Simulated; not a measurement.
# Pd(110) slab: 3d core-level shift between the two outermost layers and attenuation of the second-layer line

## Problem

The Pd 3d photoemission line of a palladium surface is a sum of lines from different layers. Assigning its components requires their separation in energy and their relative weights. The separation is easiest to obtain from the ground-state potential, but the experiment leaves a core hole behind, which the other electrons screen.

Consider a slab of Pd with (110) faces and seven atoms in the cell. The outer site lies in the outermost layer and the deeper site in the layer below. The potentials, binding energies and work function are computed values.

| quantity | symbol | value | unit | origin |
| --- | --- | --- | --- | --- |
| electrostatic potential at the outer Pd nucleus, from the cell's mean (own nucleus left out) | φ_o | −7244.915 | V | computed [1] |
| the same at the deeper Pd nucleus | φ_d | −7244.374 | V | computed [1] |
| 3d binding energy of the deeper site from the Fermi level, total-energy difference with a screened core hole (centre of gravity) | B_d | 334.926 | eV | computed [1] |
| the same for the outer site | B_o | 334.413 | eV | computed [1] |
| depth of the outer site below the outermost atom | z_o | 0 | Å | from the cell |
| depth of the deeper site | z_d | 1.38 | Å | from the cell |
| work function | Φ | 5.28 | eV | computed [1] |
| valence-electron density (outer electrons over the area times the thickness of the slab plus 2 Å) | n | 0.637 | 1/Å³ | from the cell |
| photon energy | hν | 1130 | eV | chosen condition |
| emission angle from the normal | θ | 60 | deg | chosen condition |

[1] Computed: unnamed code, DFT, LDA, plane-wave PAW, own files, scalar-relativistic.

Constants: ħ^2/2m_0 = 3.81 eV Å²; e^2/4πε_0 = 14.4 eV Å; a_B = 0.52918 Å.

(a) Find the 3d binding-energy shift of the outer site relative to the deeper one from the ground-state potential alone.

(b) Find the shift with a screened core hole, and the part that screening adds.

(c) For the stated photon energy, find the photoelectron's kinetic energy and its mean free path for plasmon loss.

(d) Find how strongly the deeper site's line is attenuated at the stated emission angle, per atom.

## The shift before the hole is screened

A 3d orbital of Pd is compact. If the potential of the surroundings is taken as constant across it, its level follows the potential φ at the nucleus:

ε = C − eφ

The constant C is the same for all Pd atoms. With μ the common Fermi level, the binding energy without relaxation is μ − ε, so that

Δᵢ = e(φₒ − φ_d)

Δᵢ = (−7244.915 eV) − (−7244.374 eV) = −0.541 eV

One volt times one elementary charge is one electronvolt. The zero of the potential cancels. The outer site has the more negative potential, so its 3d electrons are less strongly bound.

This sign is expected for a metal with a nearly full d band. An outer atom of the (110) face has seven nearest neighbours, against eleven in the second layer and twelve in the bulk. Its local d band is narrower and must move up to keep its filling, and the core level moves with it.

## The screened hole

Photoemission measures a difference of total energies. With the removed electron placed at the Fermi level,

B = E(N − 1, hole screened) + μ − E(N) = μ − ε − R

where R is the relaxation energy. The shift is then

Δ_f = Bₒ − B_d = Δᵢ − (Rₒ − R_d)

Δ_f = 334.413 eV − 334.926 eV = −0.513 eV

Δ_f − Δᵢ = (−0.513 eV) − (−0.541 eV) = 0.028 eV

Read literally, relaxation lowers the binding energy slightly less at the outer site. Most of the relaxation is common to both sites and cancels in the shift.

## Kinetic energy outside and inside the metal

Energy balance for the deeper site gives, in vacuum,

E_kin = hν − B_d − Φ = 1130 − 334.926 − 5.28 = 789.8 eV

The loss formula needs the energy from the bottom of the band. Treating the outer electrons as a free gas of density n,

E_F = (ħ²/2m₀)(3π²n)^(2/3) = 3.81 × (18.86)^(2/3) = 27.0 eV

E = E_kin + Φ + E_F = 789.8 + 5.28 + 27.0 = 822.1 eV

This E_F counts the d electrons as free and is much larger than the real occupied band width. It is a parameter of the gas model.

## Mean free path for plasmon loss

For a fast electron in a medium of dielectric function ε(q, ω), the first Born approximation gives

1/λ = (1/πa_BE) ∫ ħdω ∫ (dq/q) Im[−1/ε(q, ω)]

If a plasmon without dispersion carries the whole response, Im[−1/ε] = (π/2)ω_p δ(ω − ω_p). The wave number runs from q_min = ω_p/v, set by energy conservation, to q_c ≈ ω_p/v_F, where the plasmon decays into electron–hole pairs. Hence

λ = 2a_BE / [ħω_p ln(v/v_F)], with v/v_F = √(E/E_F)

The plasma energy is

ħω_p = √[8πn (e²/4πε₀)(ħ²/2m₀)] = √(16.01 × 14.4 × 3.81) = 29.6 eV

The velocity ratio is √(822.1/27.0) = 5.518, and its logarithm is 1.708. Therefore

λ = 2 × 0.52918 Å × 822.1 / (29.6 × 1.708) = 17 Å

## Attenuation of the deeper line

An electron from depth z travels z/cos θ to the surface, if refraction and elastic scattering are neglected:

I_d/Iₒ = exp[−(z_d − zₒ)/(λ cos θ)]

I_d/Iₒ = exp[−1.38/(17 × 0.5000)] = 0.85

The deeper site's line is weakened by about 15 % per atom.

| step | symbol | value | unit |
| --- | --- | --- | --- |
| initial-state shift, outer less deeper | Δ_i | −0.541 | eV |
| shift with the screened hole | Δ_f | −0.513 | eV |
| final-state part | Δ_f - Δ_i | 0.028 | eV |
| kinetic energy in vacuum, deeper site | E_kin | 789.8 | eV |
| free-electron Fermi energy | E_F | 27.0 | eV |
| plasma energy | ħω_p | 29.6 | eV |
| kinetic energy inside | E | 822.1 | eV |
| mean free path for plasmon loss | λ | 17 | Å |
| intensity of the deeper site relative to the outer one, per atom | I_d/I_o | 0.85 | – |

## What the comparison shows

| quantity | by hand | reference | unit | hand value less reference |
| --- | --- | --- | --- | --- |
| initial-state shift, against the total-energy (screened-hole) shift | −0.541 | −0.513 (a) | eV | −0.028 |

(a) Full calculation, as in [1].

The reference is a total-energy calculation with a screened hole, not a measurement. The initial-state estimate is too negative by 0.028 eV, about 5 % of the shift. Both values share the same functional and geometry, so their agreement tests only the neglect of relaxation and the rigid shift of the core level.

Two effects could produce a difference of this size without any true difference in screening.

- **Repeated holes.** Seven atoms in equally filled layers at different depths mean one atom per layer. The hole is therefore repeated on every atom of its layer, with other holes on adjacent atoms. Their interaction cancels only partly between the two sites, and the sign of the remainder is not evident.
- **Finite size of the 3d orbital.** If the outer atom has extra valence charge that partly overlaps the 3d shell, the potential at the nucleus overstates the shift averaged over the orbital. This argument gives the sign of the miss, but not its size.

The ground-state potential thus accounts for nearly all of the computed shift. The screened hole changes the shift by only 0.028 eV in this calculation. Because of the two effects above, neither the size nor the sign of the true screening part is secured.

## What limits the accuracy

For the shift itself, the limiting input is the geometry behind the two potentials. The outer layer stands at the spacing of the bulk, 1.38 Å, and a force of 0.97 eV/Å remains on an atom. With a stiffness of roughly 10 eV/Å², usual for a metal, this corresponds to a displacement of about 0.1 Å. A shorter outer spacing would strengthen the outer atom's bonding and probably reduce the size of the shift. Δᵢ follows any change of φₒ − φ_d one for one, and Δ_f changes with the geometry too. A measured surface-to-bulk shift would also differ because the second layer is not yet bulk.

For the attenuation, the limiting input is λ. Electron–hole pairs beyond q_c and d-band transitions at lower loss energies shorten it. The ratio responds weakly:

δI/I ≈ [(z_d − zₒ)/(λ cos θ)] δλ/λ ≈ 0.16 δλ/λ

This holds for small changes. If λ were shorter by a third, the exponent would grow by half and the ratio would fall to about 0.78. In an ordered crystal, photoelectron diffraction can change a line's intensity at a single angle by tens of per cent. The 15 % attenuation is therefore better compared with intensities averaged over the azimuth at the same emission angle.

Wall times in the study that this comes from, which may hold more runs than are used here (Pd, 7 atoms, k-mesh 12×16×1), all on 4 threads of Arm Neoverse V2, shared host:

| run | level | cutoff | wall time |
| --- | --- | --- | --- |
| relaxation of atoms | PBE | 420 eV | 34 s |
| SCF, core-level binding energies and fields at the nuclei | LDA | 600 eV | 3.5 min |
